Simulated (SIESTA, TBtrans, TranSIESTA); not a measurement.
## Green-function transport: In chain with CO on top of one atom

Wanted: T(E) and the current-voltage curve of In chain with CO on top of one atom. The current runs along the third cell vector; the first and last atoms are layers of the leads.

Calculated with SIESTA 5.4.2, TranSIESTA 5.4.2 and TBtrans 5.4.2; PBEsol, numerical atomic orbitals (DZP), PseudoDojo norm-conserving files converted to PSML; Green functions with half-infinite leads, in the first sound run; inputs show where later runs differ.

Most raw output is cut from this account.

## Step 1: Starting point

The cell holds 13 atoms: 11 In, 1 C and 1 O. Cell: a = 9.000 Å, b = 9.000 Å, c = 32.450 Å, α = 90.0°, β = 90.0°, γ = 90.0°. Regions: left electrode layer, 3 atoms (3 In); scattering region, 7 atoms (5 In, 1 C and 1 O); right electrode layer, 3 atoms (3 In). Vacuum lies along a and b. The structure's axis is c.

Coordinates:

```cif
data_structure
_symmetry_space_group_name_H-M 'P 1'
_symmetry_Int_Tables_number 1
_cell_length_a 9.0000
_cell_length_b 9.0000
_cell_length_c 32.4500
_cell_angle_alpha 90.000
_cell_angle_beta 90.000
_cell_angle_gamma 90.000
_cell_volume 2628.45
loop_
_atom_site_label
_atom_site_type_symbol
_atom_site_fract_x
_atom_site_fract_y
_atom_site_fract_z
_atom_site_occupancy
In1 In 0.50000 0.50000 0.04545 1
In2 In 0.50000 0.50000 0.13636 1
In3 In 0.50000 0.50000 0.22727 1
In4 In 0.50000 0.50000 0.31818 1
In5 In 0.50000 0.50000 0.40909 1
In6 In 0.50000 0.50000 0.50000 1
C7 C 0.71619 0.50000 0.50000 1
O8 O 0.84508 0.50000 0.50000 1
In9 In 0.50000 0.50000 0.59091 1
In10 In 0.50000 0.50000 0.68182 1
In11 In 0.50000 0.50000 0.77273 1
In12 In 0.50000 0.50000 0.86364 1
In13 In 0.50000 0.50000 0.95455 1
```

## Step 2: Bulk run of the lead

First the electrode alone: a periodic run of one principal layer, saved for the self-energies. Its Fermi level is the reference for all that follows.

ELEC.fdf

```
SystemLabel ELEC
NumberOfAtoms 3
NumberOfSpecies 3
%block ChemicalSpeciesLabel
  1 49 In
  2 6 C
  3 8 O
%endblock ChemicalSpeciesLabel
LatticeConstant 1.0 Ang
%block LatticeVectors
  9.000000 0.000000 0.000000
  0.000000 9.000000 0.000000
  0.000000 0.000000 8.850000
%endblock LatticeVectors
AtomicCoordinatesFormat Ang
%block AtomicCoordinatesAndAtomicSpecies
  4.500000 4.500000 1.475000 1
  4.500000 4.500000 4.425000 1
  4.500000 4.500000 7.375000 1
%endblock AtomicCoordinatesAndAtomicSpecies
XC.Functional GGA
XC.Authors PBEsol
PAO.BasisSize DZP
PAO.EnergyShift 0.01 Ry
PAO.SplitNorm 0.15
Mesh.Cutoff 300 Ry
ElectronicTemperature 300 K
Spin non-polarized
MaxSCFIterations 200
SCF.MustConverge true
SCF.DM.Tolerance 0.0001
SCF.H.Tolerance 0.001 eV
SCF.Mixer.Method Pulay
SCF.Mixer.Weight 0.1
SCF.Mixer.History 10
WriteMullikenPop 1
%block kgrid.MonkhorstPack
  1 0 0 0.0
  0 1 0 0.0
  0 0 34 0.0
%endblock kgrid.MonkhorstPack
Diag.ParallelOverK true
TS.HS.Save true
TS.DE.Save true
```

On the command line:

```
> OMP_NUM_THREADS=1 mpirun -n 4 siesta ELEC.fdf > main.lead.out
```

It took 4.3 s on 4 MPI ranks of Arm Neoverse V2, shared host; peak memory 0.84 GiB.

This step gave:

```yaml
free_energy: -5404.3438 eV
fermi_energy: -3.297 eV
orbitals: 54
largest_coupling_past_the_next_principal_layer: 0 eV
```

SIESTA lists orbital radii in bohr. The longest on the lead's atoms, 8.26 bohr, is 4.37 Å, so two such orbitals overlap up to 8.74 Å; the nearest atoms of layers two apart are 11.80 Å apart. The projectors of the pseudopotentials let the Hamiltonian reach a little farther than the overlap.

A principal layer may touch only the next one. The stored Hamiltonian has no element past the next layer.

## Step 3: Self-consistent junction, 0 V

This step: PBEsol, numerical atomic orbitals (DZP), PseudoDojo norm-conserving files converted to PSML; open system by non-equilibrium Green functions (TranSIESTA 5.4.2).

Now the junction itself. A periodic cycle gives a start, then the density is found from Green functions with open boundaries, summed on a complex contour that starts below the deepest valence shell.

DEV.fdf

```
SystemLabel DEV
NumberOfAtoms 13
NumberOfSpecies 3
%block ChemicalSpeciesLabel
  1 49 In
  2 6 C
  3 8 O
%endblock ChemicalSpeciesLabel
LatticeConstant 1.0 Ang
%block LatticeVectors
  9.000000 0.000000 0.000000
  0.000000 9.000000 0.000000
  0.000000 0.000000 32.450000
%endblock LatticeVectors
AtomicCoordinatesFormat Ang
%block AtomicCoordinatesAndAtomicSpecies
  4.500000 4.500000 1.475000 1
  4.500000 4.500000 4.425000 1
  4.500000 4.500000 7.375000 1
  4.500000 4.500000 10.325000 1
  4.500000 4.500000 13.275000 1
  4.500000 4.500000 16.225000 1
  6.445700 4.500000 16.225000 2
  7.605700 4.500000 16.225000 3
  4.500000 4.500000 19.175000 1
  4.500000 4.500000 22.125000 1
  4.500000 4.500000 25.075000 1
  4.500000 4.500000 28.025000 1
  4.500000 4.500000 30.975000 1
%endblock AtomicCoordinatesAndAtomicSpecies
XC.Functional GGA
XC.Authors PBEsol
PAO.BasisSize DZP
PAO.EnergyShift 0.01 Ry
PAO.SplitNorm 0.15
Mesh.Cutoff 300 Ry
ElectronicTemperature 300 K
Spin non-polarized
MaxSCFIterations 200
SCF.MustConverge true
SCF.DM.Tolerance 0.002
SCF.H.Tolerance 0.03 eV
TS.SCF.DM.Tolerance 0.0001
TS.SCF.H.Tolerance 2.205e-04 Ry
SCF.Mixer.Method Pulay
SCF.Mixer.Weight 0.1
SCF.Mixer.History 10
WriteMullikenPop 1
%block kgrid.MonkhorstPack
  1 0 0 0.0
  0 1 0 0.0
  0 0 5 0.0
%endblock kgrid.MonkhorstPack
%block TS.Elecs
  Left
  Right
%endblock TS.Elecs
%block TS.Elec.Left
  HS ELEC.TSHS
  DM-init bulk
  chemical-potential Left
  semi-inf-direction -A3
  electrode-position 1
  bulk true
  Eta 0.0001 eV
  Out-of-core true
  tbt.Out-of-core false
%endblock TS.Elec.Left
%block TS.Elec.Right
  HS ELEC.TSHS
  DM-init bulk
  chemical-potential Right
  semi-inf-direction +A3
  electrode-position end -1
  bulk true
  Eta 0.0001 eV
  Out-of-core true
  tbt.Out-of-core false
%endblock TS.Elec.Right
%block TS.ChemPots
  Left
  Right
%endblock TS.ChemPots
%block TS.ChemPot.Left
  mu V/2
  contour.eq
    begin
      C-Left
      T-Left
    end
%endblock TS.ChemPot.Left
%block TS.Contour.C-Left
  part circle
  from -40.0 eV + V/2 to -10 kT + V/2
  points 25
  method g-legendre
%endblock TS.Contour.C-Left
%block TS.Contour.T-Left
  part tail
  from prev to inf
  points 10
  method g-fermi
%endblock TS.Contour.T-Left
%block TS.ChemPot.Right
  mu -V/2
  contour.eq
    begin
      C-Right
      T-Right
    end
%endblock TS.ChemPot.Right
%block TS.Contour.C-Right
  part circle
  from -40.0 eV - V/2 to -10 kT - V/2
  points 25
  method g-legendre
%endblock TS.Contour.C-Right
%block TS.Contour.T-Right
  part tail
  from prev to inf
  points 10
  method g-fermi
%endblock TS.Contour.T-Right
TS.Elecs.Neglect.Principal true
TS.Contours.Eq.Pole 2.5 eV
%block TS.Contours.nEq
  neq
%endblock TS.Contours.nEq
%block TS.Contour.nEq.neq
  part line
  from -|V|/2 - 5 kT to |V|/2 + 5 kT
  delta 0.02 eV
  method mid-rule
%endblock TS.Contour.nEq.neq
SaveElectrostaticPotential true
DM.UseSaveDM true
SolutionMethod transiesta
TS.Voltage 0 eV
TS.SCF.dQ.Converge false
TS.Contours.nEq.Eta 0.005 eV
```

On the command line:

```
> OMP_NUM_THREADS=1 mpirun -n 4 siesta DEV.fdf > main.scf0.out
```

It took 33 s on 4 MPI ranks; peak memory 1.4 GiB.

Numbers from this step:

| Property | Result |
| --- | --- |
| orbitals | 224 |
| excess charge of the open region | -0.00102 e |

The open region is not held to a fixed charge; it ends 0.0010 electron under neutrality, which is small. The largest force on an atom between the electrode layers and over 3 Å from them is 4.2 eV/Å, so this geometry lies far from its minimum at this level.

## Step 4: Transmission at zero bias

This step: PBEsol, numerical atomic orbitals (DZP), PseudoDojo norm-conserving files converted to PSML; open system by non-equilibrium Green functions (TBtrans 5.4.2).

T(E) comes from the Green function of the saved Hamiltonian with both leads attached, energy by energy.

TBT.fdf

```
TS.Voltage 0 eV
%block TBT.k
  1 0 0 0.0
  0 1 0 0.0
  0 0 1 0.0
%endblock TBT.k
%block TBT.Contour.line
  from -2.0125 eV to 2.0125 eV
  delta 0.025 eV
  method mid-rule
%endblock TBT.Contour.line
TBT.T.Bulk true
TBT.DOS.Gf true
TBT.T.Eig 3
TBT.Elecs.Eta 0.0001 eV
TBT.DOS.A true
TBT.Current.Orb true
%include DEV.fdf
```

On the command line:

```
> OMP_NUM_THREADS=1 mpirun -n 4 tbtrans TBT.fdf > main.tbt0.out
```

Elapsed: 1.3 s, on 4 MPI ranks; peak memory 0.19 GiB.

This step gave:

| Property | Result |
| --- | --- |
| transmission at the Fermi level | 1.864 |
| open channels of the lead | 2.998 |
| conductance | 1.841 G₀ |
| thermopower | -5.395 μV/K |

One spin; set to 0 where a lead has no channel. Transmission against energy, zero at the Fermi level:

```csv
energy (eV),transmission
-2.000,0.0262
-1.900,0
-1.800,0
-1.700,0
-1.600,0
-1.500,0
-1.400,0
-1.300,0.754
-1.200,0.817
-1.100,0.823
-1.000,0.827
-0.900,0.832
-0.800,0.838
-0.700,0.843
-0.600,0.848
-0.500,0.853
-0.400,0.856
-0.300,0.859
-0.200,0.860
-0.100,1.62
0.000,1.86
0.100,1.89
0.200,1.88
0.300,1.86
0.400,1.83
0.500,1.82
0.600,1.81
0.700,1.81
0.800,1.82
0.900,1.84
1.000,1.85
1.100,1.87
1.200,1.88
1.300,1.88
1.400,1.88
1.500,1.87
1.600,1.84
1.700,1.81
1.800,1.76
1.900,1.71
2.000,1.66
```

Mulliken DOS an atom, one spin over height of the atomic layer and energy from the Fermi level.

log10 of the mean of each cell in states/eV. Values, 12 rows by 5 columns:
```
-0.4 -0.2 -0.7 -0.2 -0.4
-0.5 -0.2 -0.7 -0.2 -0.5
-0.6 -0.2 -0.7 -0.2 -0.6
-0.4 -0.2 -0.7 -0.2 -0.4
-0.2 -0.2 -0.7 -0.2 -0.2
 0.0 -0.1 -0.6 -0.1  0.0
-0.2 -0.4 -0.8 -0.4 -0.2
-1.1 -1.0 -1.2 -1.0 -1.1
-1.1 -1.0 -1.2 -1.0 -1.1
-1.0 -0.9 -1.1 -0.9 -1.0
-3.3 -3.2 -3.4 -3.2 -3.3
-2.6 -2.3 -2.3 -2.3 -2.6
```
Columns: height of the atomic layer (Å) from 10.3 to 22.1; rows upwards: energy from the Fermi level (eV) from -2 to 2.

One spin. Open channels of the lead against energy, zero at the Fermi level:

```csv
energy (eV),open channels of the lead
-2.000,1.000
-1.800,9.5e-8
-1.600,6.1e-8
-1.400,5.3e-7
-1.200,1.000
-1.000,1.000
-0.800,1.000
-0.600,1.000
-0.400,1.000
-0.200,1.000
0.000,3.00
0.200,3.00
0.400,3.00
0.600,3.00
0.800,3.00
1.000,3.00
1.200,3.00
1.400,3.00
1.600,3.00
1.800,3.00
2.000,3.00
```

One spin; device region. The density of states, device by energy, zero at the Fermi level; read off at these points:

```csv
energy (eV),"density of states, device (states/eV)"
-2.00,0.189
-1.90,5.3e-4
-1.80,0.00132
-1.70,0.0787
-1.60,8.9e-4
-1.50,4.9e-4
-1.40,0.00111
-1.32,1.24
-1.30,0.996
-1.20,0.705
-1.10,0.633
-1.00,0.599
-0.90,0.578
-0.80,0.565
-0.70,0.557
-0.60,0.553
-0.50,0.553
-0.40,0.559
-0.30,0.578
-0.20,0.649
-0.10,5.31
-0.08,5.36
0.00,5.10
0.10,4.61
0.20,4.20
0.30,3.86
0.40,3.57
0.50,3.31
0.60,3.09
0.70,2.91
0.80,2.75
0.90,2.63
1.00,2.54
1.10,2.47
1.20,2.44
1.30,2.42
1.40,2.43
1.50,2.46
1.60,2.50
1.70,2.56
1.80,2.63
1.90,2.71
2.00,2.78
```

Table of eigenchannel transmission by energy, zero at the Fermi level:

```csv
energy (eV),channel 1,channel 2,channel 3
-2.000,0.0262,1.9e-11,4.5e-12
-1.900,7.9e-8,1.8e-11,4.5e-12
-1.800,2.2e-7,1.8e-11,4.5e-12
-1.700,1.9e-5,1.9e-11,4.4e-12
-1.600,2.8e-7,1.9e-11,4.4e-12
-1.500,2.1e-7,1.9e-11,4.3e-12
-1.400,9.9e-7,1.9e-11,4.3e-12
-1.300,0.754,1.9e-11,4.2e-12
-1.200,0.817,1.9e-11,4.1e-12
-1.100,0.823,1.9e-11,4.0e-12
-1.000,0.827,1.9e-11,3.8e-12
-0.900,0.832,1.9e-11,3.7e-12
-0.800,0.838,1.9e-11,3.8e-12
-0.700,0.843,1.9e-11,4.1e-12
-0.600,0.848,1.9e-11,4.8e-12
-0.500,0.853,1.9e-11,8.0e-12
-0.400,0.856,1.3e-10,1.9e-11
-0.300,0.859,7.0e-9,1.1e-10
-0.200,0.860,5.3e-7,5.8e-9
-0.100,0.927,0.588,0.110
0.000,0.931,0.785,0.149
0.100,0.930,0.798,0.166
0.200,0.928,0.768,0.184
0.300,0.927,0.723,0.206
0.400,0.925,0.676,0.233
0.500,0.923,0.631,0.265
0.600,0.920,0.590,0.301
0.700,0.917,0.555,0.342
0.800,0.913,0.524,0.386
0.900,0.909,0.495,0.434
1.000,0.903,0.482,0.469
1.100,0.896,0.531,0.442
1.200,0.889,0.578,0.414
1.300,0.879,0.622,0.384
1.400,0.868,0.663,0.350
1.500,0.855,0.699,0.312
1.600,0.840,0.731,0.270
1.700,0.822,0.760,0.225
1.800,0.801,0.784,0.178
1.900,0.805,0.777,0.131
2.000,0.822,0.749,0.0880
```

The conductance is 1.84 G0. The largest eigenchannels at the Fermi level pass 0.93, 0.78 and 0.15. By hand: With G0 = 2e²/h = 77.48 µS, G = 1.84 × 77.48 µS = 143 µS, a resistance of 7.01 kΩ. The shot noise follows from the channels: F = ΣT(1 − T)/ΣT = 0.360 / 1.86 = 0.19.

## Step 5: The open system under bias, case first run, bias 0.1 V

This step: PBEsol, numerical atomic orbitals (DZP), PseudoDojo norm-conserving files converted to PSML; open system by non-equilibrium Green functions (TranSIESTA 5.4.2).

The lower lead's level is set to +0.05 eV and the upper one's to -0.05 eV. The run starts from the density of the voltage before, since a large jump in bias often fails to converge.

Changes to DEV.fdf since step 3:

```diff
@@ -38,3 +38,3 @@
 Spin non-polarized
-MaxSCFIterations 200
+MaxSCFIterations 120
 SCF.MustConverge true
@@ -43,6 +43,6 @@
 TS.SCF.DM.Tolerance 0.0001
-TS.SCF.H.Tolerance 2.205e-04 Ry
+TS.SCF.H.Tolerance 3.675e-04 Ry
 SCF.Mixer.Method Pulay
 SCF.Mixer.Weight 0.1
-SCF.Mixer.History 10
+SCF.Mixer.History 4
 WriteMullikenPop 1
@@ -137,3 +137,3 @@
 SolutionMethod transiesta
-TS.Voltage 0 eV
+TS.Voltage 0.1 eV
 TS.SCF.dQ.Converge false
```

On the command line:

```
> OMP_NUM_THREADS=1 mpirun -n 4 siesta DEV.fdf > main.scf0.1.out
```

It took 21 s on 4 MPI ranks; peak memory 1.3 GiB.

This step gave:

| Quantity | Value |
| --- | --- |
| excess charge of the open region | -0.00185 e |

Electrostatic, mean over the points within 1.5 Å of the atoms' projections. The potential energy less that at 0 V, bias 0.1 V by z:

```csv
z (Å),"potential energy less that at 0 V, bias 0.1 V (eV)"
0,0.0500
2,0.0475
4,0.0452
6,0.0446
8,0.0496
10,0.0446
12,0.0317
14,0.0115
16,0.00261
18,-0.00451
20,-0.0280
22,-0.0479
24,-0.0491
26,-0.0466
28,-0.0459
30,-0.0475
32,-0.0497
```

The open region is not held to a fixed charge; it ends 0.0019 electron under neutrality, which is small.

## Step 6: Transmission and current under bias, case first run, bias 0.1 V

This step: PBEsol, numerical atomic orbitals (DZP), PseudoDojo norm-conserving files converted to PSML; open system by non-equilibrium Green functions (TBtrans 5.4.2).

The transmission is formed anew from the Hamiltonian under bias, and the current is its integral weighted by the difference of the leads' Fermi functions.

Changes to TBT.fdf since step 4:

```diff
@@ -1,2 +1,2 @@
-TS.Voltage 0 eV
+TS.Voltage 0.1 eV
 %block TBT.k
```

On the command line:

```
> OMP_NUM_THREADS=1 mpirun -n 4 tbtrans TBT.fdf > main.tbt0.1.out
```

Elapsed: 1.3 s, on 4 MPI ranks; peak memory 0.19 GiB.

This step gave:

- transmission at the Fermi level: 1.875
- current: 1.41e-5 A, both spins

One spin; bias 0.1 V; set to 0 where a lead has no channel. Transmission against energy, zero at the mean Fermi level:

```csv
energy (eV),transmission
-2.000,0
-1.900,0
-1.800,0
-1.700,0
-1.600,0
-1.500,0
-1.400,0
-1.300,0
-1.200,0.788
-1.100,0.815
-1.000,0.823
-0.900,0.830
-0.800,0.836
-0.700,0.842
-0.600,0.848
-0.500,0.852
-0.400,0.856
-0.300,0.859
-0.200,0.878
-0.100,1.34
0.000,1.87
0.100,1.91
0.200,1.89
0.300,1.86
0.400,1.83
0.500,1.82
0.600,1.81
0.700,1.81
0.800,1.82
0.900,1.83
1.000,1.85
1.100,1.87
1.200,1.88
1.300,1.89
1.400,1.88
1.500,1.87
1.600,1.85
1.700,1.81
1.800,1.77
1.900,1.72
2.000,1.66
```

The current is 14.1 μA for both spins, so I/V is 1.82 G0. TBtrans prints one spin, half of that. By hand: Landauer's sum over the window from -0.05 to 0.05 eV: T at five even points is 1.78, 1.84, 1.87, 1.89, 1.90, Simpson's rule gives a mean of 1.86, and I ≈ 77.48 µS × 1.86 × 0.1 V = 14.4 μA, with sharp Fermi edges.

## Step 7: The open system under bias, case first run, bias 0.2 V

This step: PBEsol, numerical atomic orbitals (DZP), PseudoDojo norm-conserving files converted to PSML; open system by non-equilibrium Green functions (TranSIESTA 5.4.2).

The bias moves on to 0.2 V from the last converged density.

Changes to DEV.fdf since step 5:

```diff
@@ -137,3 +137,3 @@
 SolutionMethod transiesta
-TS.Voltage 0.1 eV
+TS.Voltage 0.2 eV
 TS.SCF.dQ.Converge false
```

On the command line:

```
> OMP_NUM_THREADS=1 mpirun -n 4 siesta DEV.fdf > main.scf0.2.out
```

Wall time 19 s (4 MPI ranks); peak memory 1.3 GiB.

Electrostatic, mean over the points within 1.5 Å of the atoms' projections. The potential energy less that at 0 V, bias 0.2 V by z:

```csv
z (Å),"potential energy less that at 0 V, bias 0.2 V (eV)"
0,0.100
1,0.0973
2,0.0944
3,0.0912
4,0.0882
5,0.0859
6,0.0855
7,0.0901
8,0.0949
9,0.0804
10,0.0781
11,0.0731
12,0.0553
13,0.0381
14,0.0120
15,-0.00326
16,-0.00394
17,-0.00445
18,-0.0135
19,-0.0393
20,-0.0593
21,-0.0808
22,-0.103
23,-0.0990
24,-0.101
25,-0.100
26,-0.0958
27,-0.0937
28,-0.0934
29,-0.0940
30,-0.0954
31,-0.0972
32,-0.0994
```

The open region is not held to a fixed charge; it ends 0.0062 electron under neutrality, which is small.

## Step 8: Transmission and current under bias, case first run, bias 0.2 V

This step: PBEsol, numerical atomic orbitals (DZP), PseudoDojo norm-conserving files converted to PSML; open system by non-equilibrium Green functions (TBtrans 5.4.2).

Changes to TBT.fdf since step 6:

```diff
@@ -1,2 +1,2 @@
-TS.Voltage 0.1 eV
+TS.Voltage 0.2 eV
 %block TBT.k
```

On the command line:

```
> OMP_NUM_THREADS=1 mpirun -n 4 tbtrans TBT.fdf > main.tbt0.2.out
```

Elapsed: 1.3 s, on 4 MPI ranks; peak memory 0.2 GiB.

One spin; bias 0.2 V; set to 0 where a lead has no channel. Transmission against energy, zero at the mean Fermi level:

```csv
energy (eV),transmission
-2.000,0
-1.900,0
-1.800,0
-1.700,0
-1.600,0
-1.500,0
-1.400,0
-1.300,0
-1.200,0.652
-1.100,0.782
-1.000,0.808
-0.900,0.821
-0.800,0.830
-0.700,0.838
-0.600,0.845
-0.500,0.850
-0.400,0.855
-0.300,0.858
-0.200,0.891
-0.100,0.899
0.000,1.91
0.075,1.97
0.100,1.96
0.200,1.92
0.300,1.87
0.400,1.83
0.500,1.80
0.600,1.79
0.700,1.79
0.800,1.81
0.900,1.83
1.000,1.85
1.100,1.87
1.200,1.88
1.300,1.89
1.400,1.89
1.500,1.88
1.600,1.85
1.700,1.82
1.800,1.77
1.900,1.72
2.000,1.66
```

The current is 25.7 μA for both spins, so I/V is 1.66 G0. TBtrans prints one spin, half of that.

## Step 9: Self-consistent junction under bias, case first run, bias 0.4 V

This step: PBEsol, numerical atomic orbitals (DZP), PseudoDojo norm-conserving files converted to PSML; open system by non-equilibrium Green functions (TranSIESTA 5.4.2).

The bias moves on to 0.4 V from the last converged density.

Changes to DEV.fdf since step 7:

```diff
@@ -137,3 +137,3 @@
 SolutionMethod transiesta
-TS.Voltage 0.2 eV
+TS.Voltage 0.4 eV
 TS.SCF.dQ.Converge false
```

On the command line:

```
> OMP_NUM_THREADS=1 mpirun -n 4 siesta DEV.fdf > main.scf0.4.out
```

Run time: 26 s. Hardware: 4 MPI ranks; peak memory 1.4 GiB.

Electrostatic, mean over the points within 1.5 Å of the atoms' projections. Potential energy less that at 0 V, bias 0.4 V against z:

```csv
z (Å),"potential energy less that at 0 V, bias 0.4 V (eV)"
0,0.200
2,0.158
4,0.103
6,0.0502
8,5.8e-4
10,-0.340
12,-0.182
14,-0.101
16,-0.108
18,-0.101
20,-0.151
22,-0.203
24,-0.196
26,-0.175
28,-0.161
30,-0.169
32,-0.193
```

The open region is not held to a fixed charge; it ends 0.056 electron under neutrality, which can shift levels. The potential overshoots the leads' levels inside the junction.

[end of part 1 of 3]

[Logs are printed without paths, hosts, clocks, repeated set-up lines and the standing remarks that a program may print on its own settings, such as how far it seeks lower states.]

[Hosts, paths, dates, database ids (printed as entryN), source tags and the programs' standing remarks are cut or masked in the printed files.]
